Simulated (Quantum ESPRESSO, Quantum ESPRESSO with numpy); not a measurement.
# What limits the mobility in SnCl2 (invented, CdI2 type), part 2 of 2

Estimate the carrier mobilities of SnCl2 (invented, CdI2 type) from masses, dielectric constants, phonons and deformation potentials. The cell was relaxed beforehand at this level; its volume lies 8.4 % over that of the starting entry.

Quantum ESPRESSO 7.5; DFT PBEsol, scalar-relativistic, plane waves, PseudoDojo norm-conserving pseudopotentials.

So far. Step 5 (Zone-centre phonons and dielectric response): The principal values of the ε∞ are 3.09, 4.76 and 4.76. Mean Born charge (rows field, columns displacement), before the sum rule: Sn1 3.28, Cl2 -1.64 e. Step 6 (dynmat.x): The highest mode in this list at Γ, 186.8 cm⁻¹, has its largest share on Cl (63 % of the kinetic energy). The strongest infrared line lies at 67 cm⁻¹ (E_u L_3' I), followed by 187 (A_2u L_2' I).

## (7) Zone-centre modes with the field of longitudinal waves

dynmat.in

```
&INPUT
  fildyn = 'g.dyn'
  asr    = 'simple'
  fileig = 'dynmat.eig'
  q(1)   = 1.0
  q(2)   = 0.0
  q(3)   = 0.0
/
```

Run with:

```console
dynmat.x -in dynmat.in > dynmat.out
```

Output:

```text
[banner, memory and clock lines left out]
Program DYNMAT v.7.5

     Reading Dynamical Matrix from file g.dyn
     ...Force constants read
     ...epsilon and Z* read

     Polarizability (A^3 units)
     multiply by 0.483636 for Clausius-Mossotti correction
        27.768019   -0.000000   -0.000000
        -0.000000   27.768019   -0.000000
         0.000000    0.000000   15.413833

     IR activities are in (D/A)^2/amu units

# mode   [cm-1]    [THz]      IR
    1     -0.00   -0.0000    0.0000
    2      0.00    0.0000    0.0000
    3      0.00    0.0000    0.0000
[...]
freq (    7) =       5.287464 [THz] =     176.370816 [cm-1]
 (  0.000000   0.000000     0.000000   0.000000     0.000000   0.000000   )
 ( -0.000000   0.000000     0.000000   0.000000     0.707107   0.000000   )
 (  0.000000   0.000000    -0.000000   0.000000    -0.707107   0.000000   )
     freq (    8) =       5.598704 [THz] =     186.752658 [cm-1]
[...]
freq (    9) =       6.560752 [THz] =     218.843120 [cm-1]
[...]
( -0.651398   0.000000    -0.000000   0.000000    -0.000000   0.000000   )
 ( -0.651398   0.000000    -0.000000   0.000000     0.000000   0.000000   )
 **************************************************************************
```

The job ended after 0.45 s (1 thread of Arm Neoverse V1, shared host; peak memory 0.17 GiB).

## (8) Zone-centre modes with the field of longitudinal waves

dynmat.in

```
&INPUT
  fildyn = 'g.dyn'
  asr    = 'simple'
  fileig = 'dynmat.eig'
  q(1)   = 0.0
  q(2)   = 0.0
  q(3)   = 1.0
/
```

Run with:

```console
dynmat.x -in dynmat.in > dynmat.out
```

Output:

```text
[banner, memory and clock lines left out]
Program DYNMAT v.7.5

     Reading Dynamical Matrix from file g.dyn
     ...Force constants read
     ...epsilon and Z* read

     Polarizability (A^3 units)
     multiply by 0.483636 for Clausius-Mossotti correction
        27.768019   -0.000000   -0.000000
        -0.000000   27.768019   -0.000000
         0.000000    0.000000   15.413833

     IR activities are in (D/A)^2/amu units

# mode   [cm-1]    [THz]      IR
    1     -0.00   -0.0000    0.0000
    2      0.00    0.0000    0.0000
    3      0.00    0.0000    0.0000
[...]
freq (    7) =       4.437854 [THz] =     148.030891 [cm-1]
 (  0.000000  -0.000000    -0.000000   0.000000    -0.000000   0.000000   )
 (  0.112107   0.000000     0.698163  -0.000000    -0.000000   0.000000   )
 ( -0.112107   0.000000    -0.698163   0.000000     0.000000   0.000000   )
     freq (    8) =       5.287464 [THz] =     176.370816 [cm-1]
[...]
freq (    9) =       6.268545 [THz] =     209.096161 [cm-1]
[...]
( -0.000000   0.000000     0.000000   0.000000     0.651398   0.000000   )
 (  0.000000   0.000000    -0.000000   0.000000     0.651398   0.000000   )
 **************************************************************************
```

Elapsed: 0.45 s, on 1 thread; peak memory 0.17 GiB.

## (9) Polaron and mobility models

The masses and dielectric data now enter closed formulas: Feynman's polaron for polar coupling.

This step: DFT PBEsol, scalar-relativistic, plane waves, PseudoDojo norm-conserving pseudopotentials (Quantum ESPRESSO with numpy post-processing).

Numbers from this step:

```
electron hydrogenic level : 5.76 meV, effective-mass donor or acceptor, conductivity mass and static constant
electron bohr radius      : 35.5 Å
hole hydrogenic level     : 12.8 meV, effective-mass donor or acceptor, conductivity mass and static constant
hole bohr radius          : 16 Å
Wannier exciton binding   : 278, 3.97 meV, with eps_inf and with eps_static
```

Isotropic Froehlich model, one effective LO mode; binding, v, w, mass and radius near 0 K, while the mobility takes v and w at 300 K. Polarons, by row:

```csv
carrier,Froehlich alpha,alpha hw (meV),Feynman binding energy (meV),v,w,model mass v²/w² (band masses),radius (Å),Hellwarth mobility at 300 K (cm²/Vs)
electron,3.81,101,108,3.58,2.35,2.33,18.1,8.61
hole,5.19,138,152,4.13,2.03,4.14,10.7,1.98
```

Polar modes alone. The electron mobility, Hellwarth polaron by temperature:

```csv
temperature (K),"electron mobility, Hellwarth polaron (cm²/Vs)"
100,35.3
150,16.4
200,11.7
300,8.61
400,7.47
500,6.84
700,6.08
```

Polar modes alone. Hole mobility, Hellwarth polaron against temperature:

```csv
temperature (K),"hole mobility, Hellwarth polaron (cm²/Vs)"
100,7.9
150,3.56
200,2.54
300,1.98
400,1.8
500,1.71
700,1.6
```

Formulas: α = (e²/4πε₀ħ)(1/ε∞ − 1/ε₀)√(m/2ħω) with the density-of-states mass of one valley; Feynman's variational v and w at temperature (Ōsaka), with Hellwarth's mobility on the conductivity mass; acoustic rate ∝ D² kT g(E)/C; Brooks–Herring impurities; elastic rates added at each energy, and the polar term solved with its in-scattering on Rode's ladder of energies E ± ħω; hydrogenic level 13.6 eV · m/ε₀² on the conductivity mass.

The models took:

| Item | Value |
| --- | --- |
| masses from | DFT PBEsol, scalar-relativistic, plane waves, PseudoDojo norm-conserving pseudopotentials  |
| coupling from | DFT PBEsol, scalar-relativistic, plane waves, PseudoDojo norm-conserving pseudopotentials  |
| ε∞ | 4.203  |
| ε static | 35.2  |
| LO energy | 26.53 meV, effective (Hellwarth-Biaggio B) |
| longitudinal modulus | 21.5 GPa |
| potential reference | deepest semicore band  |
| electron DOS mass | 0.646 m_e, one valley and band |
| electron conductivity mass | 0.524 m_e |
| electron valleys or bands | 1  |
| hole DOS mass | 1.2 m_e, one valley and band |
| hole conductivity mass | 1.17 m_e |
| hole valleys or bands | 2  |

## (10) Results

```yaml
electron_polaron: α = 3.81, binding 108 meV, Hellwarth mobility (polar modes) 8.61 cm²/Vs at 300 K
hole_polaron: α = 5.19, binding 152 meV, Hellwarth mobility (polar modes) 1.98 cm²/Vs at 300 K
electron_hydrogenic_level: 5.76 meV, effective-mass donor or acceptor, conductivity mass and static constant
electron_bohr_radius: 35.5 Å
hole_hydrogenic_level: 12.8 meV, effective-mass donor or acceptor, conductivity mass and static constant
hole_bohr_radius: 16 Å
wannier_exciton_binding: 278, 3.97 meV, with eps_inf and with eps_static
```

**Reading.** Both carriers couple with intermediate strength, and form large polarons of raised mass. No relaxation-time mobility is given for the electron: its polar coupling is too strong for a scattering picture. No relaxation-time mobility is given for the hole: its polar coupling is too strong for a scattering picture. The continuum model cannot tell whether a carrier traps itself on a few atoms, as holes do in many halides and oxides. The pressure coefficient in the table follows from the strain along each axis, since pressure strains this cell unevenly. The masses differ strongly by direction, which one averaged mobility hides. These are closed-form models on parabolic, isotropic bands, good for trends. They leave out intervalley, optical deformation and piezoelectric scattering, so where polar coupling is weak the mobilities can be several times too high, for holes up to ten times. Semilocal functionals usually give gaps that are too small, and light masses that are too light along with them. Spin–orbit coupling is left out, which can shift and split bands of the heavier elements. The structure was built on a prototype and is not known to exist; its stability against other structures was not tested. Below cubic symmetry pressure strains the axes unequally, so the pressure coefficient is built from the potentials along the axes and differs from −a/B.

[Launcher and loader lines and one remark on files are left out of these logs.]

[Logs are printed without paths, hosts, clocks, repeated set-up lines and the standing remarks that a program may print on its own settings, such as how far it seeks lower states.]

[Hosts, paths, dates, database ids (printed as entryN), source tags and the programs' standing remarks are cut or masked in the printed files.]
